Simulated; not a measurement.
# Sr on V(110): change of the work function

Wanted: Δφ(θ) for Sr/V(110), starting from the hollow site.

Method: plane-wave DFT, LDA, built-in PAW, in the first sound run; inputs show where later runs differ.

**1. The structure**

The cell holds 4 atoms: 4 V. Cell: a = 2.615 Å, b = 2.615 Å, c = 24.406 Å, α = 90.0°, β = 90.0°, γ = 70.5°. Vacuum lies along c.

**2. The clean slab**

The bare slab comes first, as the zero from which every change is counted. The two lowest layers are held at bulk places and the upper ones relax. The dipole correction removes the false field that a one-sided slab makes across the periodic vacuum, so each face gets a flat vacuum level of its own.

File input.yaml:

```yaml
crystal:
  lattice:
    - [2.1354624792, -1.51, 0.0]
    - [2.1354624792, 1.51, 0.0]
    - [0.0, 0.0, 24.4063874376]
  atoms:
    - { symbol: V, position: [0.0, 0.0, 0.368755926] }
    - { symbol: V, position: [0.5, 0.5, 0.4562519753] }
    - { symbol: V, position: [0.0, 0.0, 0.5437480247] }
    - { symbol: V, position: [0.5, 0.5, 0.631244074] }
kpoints:
  mp_grid: { grid: [12, 12, 1] }
hamiltonian:
  xc: lda
scf:
  occupations: { method: fermi_dirac, width: 0.1 }
  convergence: { dr2_threshold: 1.0e-08 }
efield:
  axis: 3
  dipole_correction: true
  ramp_position: 0.97
  ramp_width: 0.06
relax:
  f_tol: 0.02
  max_steps: 60
  constraints: [{ sites: [0, 1] }]
output:
  write_potential: true
  write_density: true
  volumetric_format: npy
```

On the command line:

```sh
dft run input.yaml --threads 4 --pin off --max-ram 12288MiB --backend cpu --events-out ev --progress --plain --runs-dir out
```

Numbers of over 12 decimals in the logs are rounded to 6 here.

Output:

```text
Engine: dft, aarch64-unknown-linux-gnu
Pseudopotentials: kind: paw
Pseudopotential: V, paw, valence charge 13, recommended cutoff 420 eV (normal), V.paw
Functional definition: SPW92
  exchange = slater_x
  correlation = pw_c
Crystal: 4 atoms, lattice volume = 157.399 Å³
Basis set: ecut = 420 eV, 3051 PW (Γ)
Bands: 32, of which v1, the nominal top of the filled ones, is band 26 counted from 1 (25 counted from 0)
Symmetry: 4 space group operations
k-points: 43 of 144
Non-local potential: V, projectors of the file, l = 0: 3, l = 1: 2, l = 2: 3, l = 3: 1
PAW form: soft (Blöchl's): semilocal exchange-correlation on the pseudo side does not see the compensation charge
PAW frozen core: V, regenerated for the run's functional, and the local potential with it (the file was generated under x = pbe(κ = 0.804, μ = 0.219515), c = pbe(β = 0.066725))
PAW one-centre angular grid: V, 590 points (default); XC on 64 Gauss nodes
Initial density: superposition of atomic densities (neutral atoms: chi_scale 0, normalization atom), corrected by the library's trained network
Initial wavefunctions: pseudopotential atomic-orbital guess
Functional: x = slater, c = lda
SCF iter   1: F=—  HF=-11439.289265 eV  |F-HF|=—  |Δ(HF+E_count)|=         —  Δρ=6.43e-3  dr2=3.53e-1  ethr=1.77e-3  p=0.000 e·Å  D=3.95e-14 V/Å  ΔV_dip=-0.00 eV  dr2_dipole=4.55e-7  V_vac-E_F(+/−)=5.11/5.11 eV  ⟨swp⟩=7.9  Hψ=6470  notcnv=0
efield: sawtooth ramp at fractional position 0.9700 (set: `efield.ramp_position`, or a place that a band, a saddle search or an elastic batch's reference lends), width 0.0600; the density the first Hamiltonian is built on has a dipole p = 0.000 e·Å; the dipole correction subtracts the counter field D = 3.95e-14 V/Å, which shifts the + side's vacuum level by -0.00 eV against the − side's; the planar-averaged density in the ramp window peaks in size at 3.1e-5 e/Å³
preconditioner: auto → LDOS  [metal: Δε(μ)=0.007 eV  Ē_g=2.710 eV  σ=0.100 eV  W_gap=0.02  n_scr=16 (ndim 8)  ℏωp=13.2 eV  f_vac=0.577  D(μ)=7.12/eV (n_scr^D=66)  β→1.0]
SCF iter   2: F=—  HF=-11439.282553 eV  |F-HF|=—  |Δ(HF+E_count)|=   6.71e-3  Δρ=4.40e-3  dr2=4.87e-2  ethr=6.78e-4  p=-0.000 e·Å  D=-2.18e-5 V/Å  ΔV_dip=0.00 eV  dr2_dipole=1.65e-9  V_vac-E_F(+/−)=4.99/4.99 eV  ⟨swp⟩=2.4  Hψ=2305  notcnv=0
SCF iter   3: F=—  HF=-11439.274090 eV  |F-HF|=—  |Δ(HF+E_count)|=   8.46e-3  Δρ=1.98e-3  dr2=8.45e-3  ethr=9.37e-5  p=-0.000 e·Å  D=-6.88e-5 V/Å  ΔV_dip=0.00 eV  dr2_dipole=3.13e-11  V_vac-E_F(+/−)=5.02/5.02 eV  ⟨swp⟩=3.1  Hψ=2901  notcnv=0
SCF iter   4: F=—  HF=-11439.272382 eV  |F-HF|=—  |Δ(HF+E_count)|=   1.71e-3  Δρ=2.77e-4  dr2=1.41e-4  ethr=1.62e-5  p=-0.000 e·Å  D=-1.60e-5 V/Å  ΔV_dip=0.00 eV  dr2_dipole=6.13e-7  V_vac-E_F(+/−)=5.01/5.01 eV  ⟨swp⟩=2.4  Hψ=2092  notcnv=0
SCF iter   5: F=—  HF=-11439.272461 eV  |F-HF|=—  |Δ(HF+E_count)|=   7.87e-5  Δρ=1.17e-4  dr2=2.22e-5  ethr=2.70e-7  p=-0.000 e·Å  D=-1.03e-5 V/Å  ΔV_dip=0.00 eV  dr2_dipole=5.17e-7  V_vac-E_F(+/−)=5.00/5.00 eV  ⟨swp⟩=2.5  Hψ=2504  notcnv=0
SCF iter   6: F=—  HF=-11439.272476 eV  |F-HF|=—  |Δ(HF+E_count)|=   1.52e-5  Δρ=4.07e-5  dr2=2.55e-6  ethr=4.28e-8  p=-0.000 e·Å  D=-5.28e-8 V/Å  ΔV_dip=0.00 eV  dr2_dipole=4.48e-8  V_vac-E_F(+/−)=5.00/5.00 eV  ⟨swp⟩=2.7  Hψ=2505  notcnv=0
SCF iter   7: F=—  HF=-11439.272475 eV  |F-HF|=—  |Δ(HF+E_count)|=   1.39e-6  Δρ=1.14e-5  dr2=2.80e-7  ethr=4.90e-9  p=0.000 e·Å  D=6.39e-7 V/Å  ΔV_dip=-0.00 eV  dr2_dipole=6.20e-10  V_vac-E_F(+/−)=5.00/5.00 eV  ⟨swp⟩=2.7  Hψ=2350  notcnv=0
SCF iter   8: F=—  HF=-11439.272475 eV  |F-HF|=—  |Δ(HF+E_count)|=   2.21e-7  Δρ=4.51e-6  dr2=9.17e-8  ethr=5.39e-10  p=0.000 e·Å  D=3.31e-7 V/Å  ΔV_dip=-0.00 eV  dr2_dipole=2.89e-12  V_vac-E_F(+/−)=5.00/5.00 eV  ⟨swp⟩=2.0  Hψ=1703  notcnv=0
SCF iter   9: F=—  HF=-11439.272475 eV  |F-HF|=—  |Δ(HF+E_count)|=   4.18e-8  Δρ=2.52e-6  dr2=1.70e-8  ethr=1.76e-10  p=0.000 e·Å  D=5.63e-7 V/Å  ΔV_dip=-0.00 eV  dr2_dipole=4.39e-10  V_vac-E_F(+/−)=5.00/5.00 eV  ⟨swp⟩=2.0  Hψ=1628  notcnv=0
SCF iter  10: F=-11439.272475 eV  HF=-11439.272475 eV  |F-HF|=2.96e-9  |Δ(HF+E_count)|=   3.30e-9  Δρ=1.23e-6  dr2=3.69e-9  ethr=1.92e-11  p=0.000 e·Å  D=1.64e-7 V/Å  ΔV_dip=-0.00 eV  dr2_dipole=5.35e-12  V_vac-E_F(+/−)=5.00/5.00 eV  ⟨swp⟩=9.2  Hψ=8596  notcnv=0
SCF 1 converged in 10 iterations: F = -11439.272475 eV  dr2 = 3.69e-9
  greatest PAW one-centre occupation: 1.000 electrons in one spin orbital (limit 2), on the V atom at site 2 (counted from 0), in its partial waves of l = 0
relax step   1: F+E_penalty+E_count = -11439.27247513 eV  Δ(F+E_penalty+E_count) = +0.000e0 eV  max|allowed force component| = 1.057e0 eV/Å  Δτ_max = 0.0000 Å  (10 SCF iters, accepted)
Initial density: handed on by an earlier stage of this run
Initial wavefunctions: those handed on with the density
SCF iter   1: F=—  HF=-11439.633062 eV  |F-HF|=—  |Δ(HF+E_count)|=         —  Δρ=2.59e-2  dr2=6.77e0  ethr=3.10e-3  p=-0.000 e·Å  D=-8.78e-7 V/Å  ΔV_dip=0.00 eV  dr2_dipole=6.95e-1  V_vac-E_F(+/−)=5.04/5.04 eV  ⟨swp⟩=4.6  Hψ=4067  notcnv=0
efield: sawtooth ramp at fractional position 0.9700 (set: `efield.ramp_position`, or a place that a band, a saddle search or an elastic batch's reference lends), width 0.0600; the density the first Hamiltonian is built on has a dipole p = -0.000 e·Å; the dipole correction subtracts the counter field D = -8.78e-7 V/Å, which shifts the + side's vacuum level by +0.00 eV against the − side's; the planar-averaged density in the ramp window peaks in size at 4.4e-6 e/Å³
preconditioner: auto → LDOS  [metal: Δε(μ)=0.023 eV  Ē_g=2.835 eV  σ=0.100 eV  W_gap=0.06  n_scr=16 (ndim 8)  ℏωp=13.2 eV  f_vac=0.585  D(μ)=6.45/eV (n_scr^D=48)  β→1.0]
SCF iter   2: F=—  HF=-11439.497001 eV  |F-HF|=—  |Δ(HF+E_count)|=   1.36e-1  Δρ=1.07e-2  dr2=1.01e0  ethr=3.10e-3  p=0.013 e·Å  D=1.45e-2 V/Å  ΔV_dip=-0.35 eV  dr2_dipole=1.56e-2  V_vac-E_F(+/−)=4.61/4.96 eV  ⟨swp⟩=2.1  Hψ=2312  notcnv=0
SCF iter   3: F=—  HF=-11439.442377 eV  |F-HF|=—  |Δ(HF+E_count)|=   5.46e-2  Δρ=3.31e-3  dr2=7.28e-2  ethr=1.93e-3  p=0.003 e·Å  D=3.69e-3 V/Å  ΔV_dip=-0.09 eV  dr2_dipole=9.66e-3  V_vac-E_F(+/−)=4.92/5.01 eV  ⟨swp⟩=2.2  Hψ=2064  notcnv=0
SCF iter   4: F=—  HF=-11439.432926 eV  |F-HF|=—  |Δ(HF+E_count)|=   9.45e-3  Δρ=1.10e-3  dr2=2.49e-3  ethr=1.40e-4  p=0.004 e·Å  D=4.90e-3 V/Å  ΔV_dip=-0.12 eV  dr2_dipole=3.50e-5  V_vac-E_F(+/−)=4.89/5.01 eV  ⟨swp⟩=3.2  Hψ=2798  notcnv=0
[...]
SCF iter   6: F=—  HF=-11439.502465 eV  |F-HF|=—  |Δ(HF+E_count)|=   4.41e-5  Δρ=9.04e-5  dr2=2.17e-5  ethr=3.60e-7  p=0.007 e·Å  D=7.56e-3 V/Å  ΔV_dip=-0.18 eV  dr2_dipole=7.80e-8  V_vac-E_F(+/−)=4.83/5.01 eV  ⟨swp⟩=2.1  Hψ=1816  notcnv=0
SCF iter   7: F=—  HF=-11439.502475 eV  |F-HF|=—  |Δ(HF+E_count)|=   1.07e-5  Δρ=3.71e-5  dr2=4.40e-6  ethr=4.17e-8  p=0.006 e·Å  D=7.24e-3 V/Å  ΔV_dip=-0.18 eV  dr2_dipole=4.29e-7  V_vac-E_F(+/−)=4.84/5.01 eV  ⟨swp⟩=2.0  Hψ=1881  notcnv=0
SCF iter   8: F=—  HF=-11439.502467 eV  |F-HF|=—  |Δ(HF+E_count)|=   8.62e-6  Δρ=2.04e-5  dr2=1.01e-6  ethr=8.46e-9  p=0.006 e·Å  D=7.16e-3 V/Å  ΔV_dip=-0.17 eV  dr2_dipole=6.84e-9  V_vac-E_F(+/−)=4.84/5.01 eV  ⟨swp⟩=2.2  Hψ=1907  notcnv=0
SCF iter   9: F=—  HF=-11439.502467 eV  |F-HF|=—  |Δ(HF+E_count)|=   2.33e-7  Δρ=3.27e-6  dr2=6.59e-8  ethr=1.94e-9  p=0.006 e·Å  D=7.13e-3 V/Å  ΔV_dip=-0.17 eV  dr2_dipole=9.40e-9  V_vac-E_F(+/−)=4.84/5.01 eV  ⟨swp⟩=2.1  Hψ=1783  notcnv=0
SCF iter  10: F=-11439.502467 eV  HF=-11439.502467 eV  |F-HF|=3.19e-9  |Δ(HF+E_count)|=   6.11e-8  Δρ=1.17e-6  dr2=4.06e-9  ethr=1.92e-11  p=0.006 e·Å  D=7.11e-3 V/Å  ΔV_dip=-0.17 eV  dr2_dipole=2.27e-12  V_vac-E_F(+/−)=4.84/5.01 eV  ⟨swp⟩=9.8  Hψ=9168  notcnv=0
SCF 3 converged in 10 iterations: F = -11439.502467 eV  dr2 = 4.06e-9
relax step   3: F+E_penalty+E_count = -11439.50246696 eV  Δ(F+E_penalty+E_count) = -6.989e-2 eV  max|allowed force component| = 1.688e-1 eV/Å  Δτ_max = 0.1960 Å  (10 SCF iters, accepted)
[...]
relax step   4: F+E_penalty+E_count = -11439.50531439 eV  Δ(F+E_penalty+E_count) = -2.847e-3 eV  max|allowed force component| = 9.820e-2 eV/Å  Δτ_max = 0.0561 Å  (9 SCF iters, accepted)
SCF iter   1: F=—  HF=-11439.509085 eV  |F-HF|=—  |Δ(HF+E_count)|=         —  Δρ=3.71e-3  dr2=1.78e-1  ethr=3.01e-3  p=0.006 e·Å  D=6.58e-3 V/Å  ΔV_dip=-0.16 eV  dr2_dipole=3.33e-2  V_vac-E_F(+/−)=4.86/5.02 eV  ⟨swp⟩=1.8  Hψ=2129  notcnv=0
efield: sawtooth ramp at fractional position 0.9700 (set: `efield.ramp_position`, or a place that a band, a saddle search or an elastic batch's reference lends), width 0.0600; the density the first Hamiltonian is built on has a dipole p = 0.006 e·Å; the dipole correction subtracts the counter field D = 6.58e-3 V/Å, which shifts the + side's vacuum level by -0.16 eV against the − side's; the planar-averaged density in the ramp window peaks in size at 4.9e-6 e/Å³
preconditioner: auto → LDOS  [metal: Δε(μ)=0.013 eV  Ē_g=2.863 eV  σ=0.100 eV  W_gap=0.03  n_scr=16 (ndim 8)  ℏωp=13.2 eV  f_vac=0.591  D(μ)=6.51/eV (n_scr^D=48)  β→1.0]
SCF iter   2: F=—  HF=-11439.506339 eV  |F-HF|=—  |Δ(HF+E_count)|=   2.75e-3  Δρ=9.43e-4  dr2=4.21e-3  ethr=3.42e-4  p=0.006 e·Å  D=6.53e-3 V/Å  ΔV_dip=-0.16 eV  dr2_dipole=3.60e-4  V_vac-E_F(+/−)=4.86/5.02 eV  ⟨swp⟩=1.1  Hψ=1724  notcnv=0
SCF iter   3: F=—  HF=-11439.506220 eV  |F-HF|=—  |Δ(HF+E_count)|=   1.19e-4  Δρ=6.17e-4  dr2=1.46e-3  ethr=8.09e-6  p=0.006 e·Å  D=6.59e-3 V/Å  ΔV_dip=-0.16 eV  dr2_dipole=2.94e-5  V_vac-E_F(+/−)=4.86/5.02 eV  ⟨swp⟩=3.0  Hψ=2551  notcnv=0
SCF iter   4: F=—  HF=-11439.505991 eV  |F-HF|=—  |Δ(HF+E_count)|=   2.29e-4  Δρ=8.07e-5  dr2=2.36e-5  ethr=2.81e-6  p=0.006 e·Å  D=6.72e-3 V/Å  ΔV_dip=-0.16 eV  dr2_dipole=1.45e-6  V_vac-E_F(+/−)=4.85/5.02 eV  ⟨swp⟩=2.1  Hψ=1970  notcnv=0
SCF iter   5: F=—  HF=-11439.505997 eV  |F-HF|=—  |Δ(HF+E_count)|=   5.54e-6  Δρ=2.35e-5  dr2=1.64e-6  ethr=4.54e-8  p=0.006 e·Å  D=6.75e-3 V/Å  ΔV_dip=-0.16 eV  dr2_dipole=3.52e-8  V_vac-E_F(+/−)=4.85/5.02 eV  ⟨swp⟩=2.9  Hψ=2386  notcnv=0
SCF iter   6: F=—  HF=-11439.505995 eV  |F-HF|=—  |Δ(HF+E_count)|=   2.08e-6  Δρ=9.57e-6  dr2=2.65e-7  ethr=3.16e-9  p=0.006 e·Å  D=6.79e-3 V/Å  ΔV_dip=-0.17 eV  dr2_dipole=3.22e-9  V_vac-E_F(+/−)=4.85/5.02 eV  ⟨swp⟩=2.1  Hψ=1863  notcnv=0
SCF iter   7: F=—  HF=-11439.505995 eV  |F-HF|=—  |Δ(HF+E_count)|=   1.94e-7  Δρ=3.66e-6  dr2=4.46e-8  ethr=5.10e-10  p=0.006 e·Å  D=6.82e-3 V/Å  ΔV_dip=-0.17 eV  dr2_dipole=1.38e-8  V_vac-E_F(+/−)=4.85/5.02 eV  ⟨swp⟩=2.3  Hψ=1872  notcnv=0
SCF iter   8: F=-11439.505995 eV  HF=-11439.505995 eV  |F-HF|=4.41e-9  |Δ(HF+E_count)|=   2.70e-9  Δρ=9.96e-7  dr2=4.28e-9  ethr=1.92e-11  p=0.006 e·Å  D=6.83e-3 V/Å  ΔV_dip=-0.17 eV  dr2_dipole=3.10e-10  V_vac-E_F(+/−)=4.85/5.02 eV  ⟨swp⟩=9.8  Hψ=9007  notcnv=0
SCF 5 converged in 8 iterations: F = -11439.505995 eV  dr2 = 4.28e-9
relax step   5: F+E_penalty+E_count = -11439.50599480 eV  Δ(F+E_penalty+E_count) = -6.804e-4 eV  max|allowed force component| = 2.320e-3 eV/Å  Δτ_max = 0.0158 Å  (8 SCF iters, accepted)
NSCF: frozen V_eff on 43 k-points
the search or the solves at the SCF's close seem to have found levels that the self-consistency loop had missed (the run counts 1). By its estimate they hold 1.89e-11 electrons. The energies and the density leave them out; if the run goes on with those levels, later outputs use occupations computed again with them
WARN: The output density's exchange-correlation potential varies sharply where the density is thin. Do not read a vacuum level from v_tot or v_xc, or from such a field of the output density. On a cell that repeats whose density bears no net charge and no dipole along the vacuum's axis use v_es (v_loc + v_h of the components); under efield.dipole_correction with no amplitude use v_es + v_field, which holds any externa [...]
SCF converged after 8 iterations
Free energy (F): -11439.505995 eV
Harris-Foulkes:  -11439.505995 eV  (|F-HF|=4.41e-9)
Internal energy: -11439.294344 eV  (E = F + TS)
E sigma→0 (E₀):  -11439.400169 eV
Entropy (-TS):   -0.211651 eV (-52.913 meV/atom)
Fermi energy:    2.475216 eV
Dipole field:    D = 0.006858 V/Å  (p = 0.005965 e·Å, saw-weighted, corrected)
Work function:   Φ+ = 4.8518 eV   Φ− = 5.0192 eV
Levels:          The Fermi level and band energies are counted from a zero that moves with the ramp; work functions are not
--- Per-component energies (eV) ---
  E_band       = -1300.579094
  E_kinetic    = 1343.641608
  E_local      = -74867.652016  (includes V_loc(G=0)·N_el)
  E_nonlocal   = -159.074982
  E_hartree    = 36918.132568
  E_xc         = -514.840792
  E_vxc        = -656.263760  (∫ρ·V_xc dr)
  E_paw        = -4248.297392  (= ΣΔE_a)
  E_vpaw       = -797.531851  (= ΣTr[D̂ρ^β])
  E_aug_tail   = 0.000981  (compensation charges beyond the density's cutoff)
  E_efield     = 0.000020  (sawtooth field / dipole correction)
  E_vefield    = 0.051589  (∫n·V_field dr)
  E_ewald      = 30087.411061
  E_core_change = 1.384599  (= ΣΔE_core)
  E_smearing   = -0.211651  (= −TS)
  E_closure    = 0.000000  (closes the sum)
  Σ components = -11439.505995   (vs F -11439.505995, Δ=0.00e0)
--- Forces (eV/Å), atoms counted from 1 ---
  atom   1  V      0.00000000     0.00000000     1.04593245
  atom   2  V     -0.00000000     0.00000000    -1.04770622
  atom   3  V      0.00000000     0.00000000     0.00232025
  atom   4  V     -0.00000000     0.00000000    -0.00046773
  max |Σ_I F_I| component: 7.88e-5 eV/Å
--- Band table (eV; the first three rows and the last of 43) ---
  k-point 0: bands = [... 22 lower, 2.0497, 2.2049, 2.2533, 2.5712, 2.7714, 2.8976, 3.1161, 3.7198, ... 2 higher]
  k-point 1: bands = [... 22 lower, 1.9866, 2.1736, 2.2109, 2.5914, 2.7940, 2.8696, 2.9884, 3.8335, ... 2 higher]
  k-point 2: bands = [... 22 lower, 1.8548, 2.0438, 2.1474, 2.2969, 2.5222, 3.0808, 3.2201, 3.2860, ... 2 higher]
  k-point 42: bands = [... 22 lower, 1.1403, 1.7168, 2.4248, 3.7415, 3.9821, 4.0417, 4.4176, 4.9339, ... 2 higher]
--- Relaxed structure (5 steps of the walk, 5 accepted, 0 SCFs on fresh bases) ---
  F+E_penalty+E_count = -11439.50599480 eV   max|allowed force component| = 2.320e-3 eV/Å
  atoms:
    - { symbol: V, position: [0.0, 0.0, 0.368756] }
    - { symbol: V, position: [0.500000, 0.500000, 0.4562519753] }
    - { symbol: V, position: [-5.8136815454391846e-18, -5.8136815454391846e-18, 0.537639] }
    - { symbol: V, position: [0.500000, 0.500000, 0.613663] }
```

It took 27 s on 4 threads of Arm Neoverse V2, shared host; peak memory 0.46 GiB.

This run has no spin polarisation, although V can carry a moment.

Relaxation path:

```csv
step,energy less that of the first step (eV),largest force component (eV/Å)
1,0.0000,1.0568
2,-0.1601,0.6814
3,-0.2300,0.1688
4,-0.2328,0.0982
5,-0.2335,0.0023
```

Forces are held to the 4 operations that the run works with; a distortion that breaks them can't arise in this run.

The atoms that moved most (Å):

```csv
atom,dx,dy,dz,length
V4,0.000,0.000,-0.429,0.429
V3,0.000,0.000,-0.149,0.149
```

Final coordinates:

```xyz
4
Lattice="2.1355 -1.5100 0.0000 2.1355 1.5100 0.0000 0.0000 0.0000 24.4064" Properties=species:S:1:pos:R:3
V     0.0000    0.0000    9.0000
V     2.1355    0.0000   11.1355
V     0.0000    0.0000   13.1218
V     2.1355    0.0000   14.9773
```

Numbers from this step:

```yaml
energy_at_zero_smearing: -11439.4002 eV
work_function_upper_face: 4.852 eV
work_function_lower_face: 5.019 eV
dipole_along_the_normal: 0.005965 e·Å
step_between_the_vacuum_levels: -0.1674 eV
```

Running mean over 2.135 Å of the planar mean; the ramp of the sawtooth is left out. Electron's electrostatic potential energy less the Fermi level against z:

z (Å), electron's electrostatic potential energy less the Fermi level (eV) and a bar from the least value:
```
      3.0       5.02 ##############################
      3.5       5.02 ##############################
      4.0       5.02 ##############################
      4.5       5.02 ##############################
      5.0       5.01 ##############################
      5.5       4.98 ##############################
      6.0       4.89 ##############################
      6.5       4.60 #############################
      7.0       3.75 ###########################
      7.5       1.20 ######################
      8.0      -2.78 ##############
      8.5      -6.32 #######
      9.0      -7.66 ####
      9.5      -7.66 ####
     10.0      -7.54 ####
     10.5      -7.52 ####
     11.0      -7.62 ####
     11.5      -8.19 ###
     12.0      -8.60 ##
     12.5      -8.50 ##
     13.0      -8.10 ###
     13.5      -8.97 #
     14.0      -9.59 
     14.5      -9.32 #
     15.0      -8.11 ###
     15.5      -6.27 #######
     16.0      -2.67 ##############
     16.5       1.25 ######################
     17.0       3.67 ###########################
     17.5       4.47 #############################
     18.0       4.73 #############################
     18.5       4.81 ##############################
     19.0       4.84 ##############################
     19.5       4.85 ##############################
     20.0       4.85 ##############################
     20.5       4.85 ##############################
     21.0       4.85 ##############################
```

The relaxation took 5 steps and lowered the energy by 0.23 eV; the largest force on the free atoms ends at 0.0023 eV/Å.

The work function of the upper face is 4.85 eV.

(Continued in part 2 of 5.)

[Logs are printed without paths, hosts, clocks, repeated set-up lines and the standing remarks that a program may print on its own settings, such as how far it seeks lower states.]

[Hosts, paths, dates, database ids (printed as entryN), source tags and the programs' standing remarks are cut or masked in the printed files.]

[Maps of the electrostatic potential energy from the program leave out the sawtooth potential of an applied field or a dipole correction, so their vacuum need not be flat; planar profiles and work functions include it.]
